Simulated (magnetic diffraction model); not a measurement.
## Solving a magnetic structure from powder neutron data: La2Zn3Fe

Space group P6_3/mmc (no. 194), a = 5.5210 Å, c = 9.0680 Å.

| site | atom | x | y | z |
| --- | --- | --- | --- | --- |
| 4f | La | 1/3 | 2/3 | 0.0621 |
| 6h | Zn | 0.6698 | 0.8349 | 3/4 |
| 2a | Fe | 0 | 0 | 0 |

The compound is invented for this exercise: a known structure type with other elements, its cell scaled to their sizes and not relaxed.

Only Fe is taken to order (form factors of Fe2+); orders and moment sizes are assumed, and not adapted to the symmetry. Radiation: neutrons of λ = 2.52 Å, 5° to 90°; isotropic B of 0.52 Å² (La), 0.66 Å² (Zn) and 0.71 Å² (Fe). The intensities are simulated: I ∝ L Σ (|F_N|² + |F_M⊥|²) for unpolarised neutrons, with F_M = 2.695 fm/μB × Σ f(s) S exp(2πi Q·r) exp(−B s²) at Q = H ± k (one set where k and −k are equivalent), only the part normal to Q counting and L = 1/(sin²θ cos θ). For collinear order S is the moment m, which repeats by lattice and centring translations R with the sign exp(−2πi k·R). Form factors are spin-only for 3d ions and dipole or tabulated for f ions, scattering lengths are Sears's of 1992, and absorption is left out. A label names one of the reflections at its angle. The strongest nuclear line in the range is 100, and lines under 0.2 are left out.

Above the ordering temperature:

```
2θ (°)    index      I
 30.56  (1 0 0)    4.7
 32.27  (0 0 2)    1.3
 54.31  (1 1 0)   37.8
 59.10  (1 0 3)   51.7
 63.61  (2 0 0)    3.9
 64.60  (1 1 2)  100.0
 66.06  (2 0 1)   54.6
 67.53  (0 0 4)   15.3
 73.14  (2 0 2)   16.7
 75.92  (1 0 4)   16.8
 84.44  (2 0 3)    0.2
 88.41  (2 1 0)    1.1
```

Below it (cell unchanged):

| 2θ (°) | I |
| --- | --- |
| 30.56 | 5.4 |
| 32.27 | 1.8 |
| 45.04 | 1.0 |
| 54.31 | 37.9 |
| 59.10 | 51.7 |
| 63.61 | 4.0 |
| 64.60 | 100.3 |
| 66.06 | 54.6 |
| 67.53 | 15.3 |
| 73.14 | 16.9 |
| 75.92 | 17.0 |
| 84.44 | 0.2 |
| 88.41 | 1.2 |

**Question.** Find the propagation vector, then choose among these models:
A. collinear moments along [100], 1.01 μB on Fe; signs + at (0, 0, 0), − at (0, 0, 1/2)
B. collinear moments along [001], 1.01 μB on Fe; signs + at (0, 0, 0), − at (0, 0, 1/2)
C. collinear moments along [100], 1.01 μB on Fe; signs + at (0, 0, 0), + at (0, 0, 1/2)
D. collinear moments along [001], 1.01 μB on Fe; signs + at (0, 0, 0), + at (0, 0, 1/2)

No line moves, and magnetic intensity falls on nuclear lines such as the one at 45.04°, so the magnetic cell equals the chemical primitive cell: k = 0.

Magnetic intensity, observed (below minus above) and for each model:

| 2θ (°) | index | observed | A | B | C | D |
| --- | --- | --- | --- | --- | --- | --- |
| 15.97 | (0 0 1) | <0.2 | 2.1 | <0.2 | <0.2 | <0.2 |
| 30.56 | (1 0 0) | 0.8 | <0.2 | <0.2 | 0.8 | 1.6 |
| 34.66 | (1 0 1) | <0.2 | 1.4 | 1.8 | <0.2 | <0.2 |
| 45.04 | (1 0 2) | 0.9 | <0.2 | <0.2 | 0.9 | 0.6 |
| 56.99 | (1 1 1) | <0.2 | 0.3 | 0.6 | <0.2 | <0.2 |

Model C matches.

The structure used: k = (0 0 0), collinear moments along [100], 1.01 μB on Fe; signs + at (0, 0, 0), + at (0, 0, 1/2).

[Logs are printed without paths, hosts, clocks, repeated set-up lines and the standing remarks that a program may print on its own settings, such as how far it seeks lower states.]
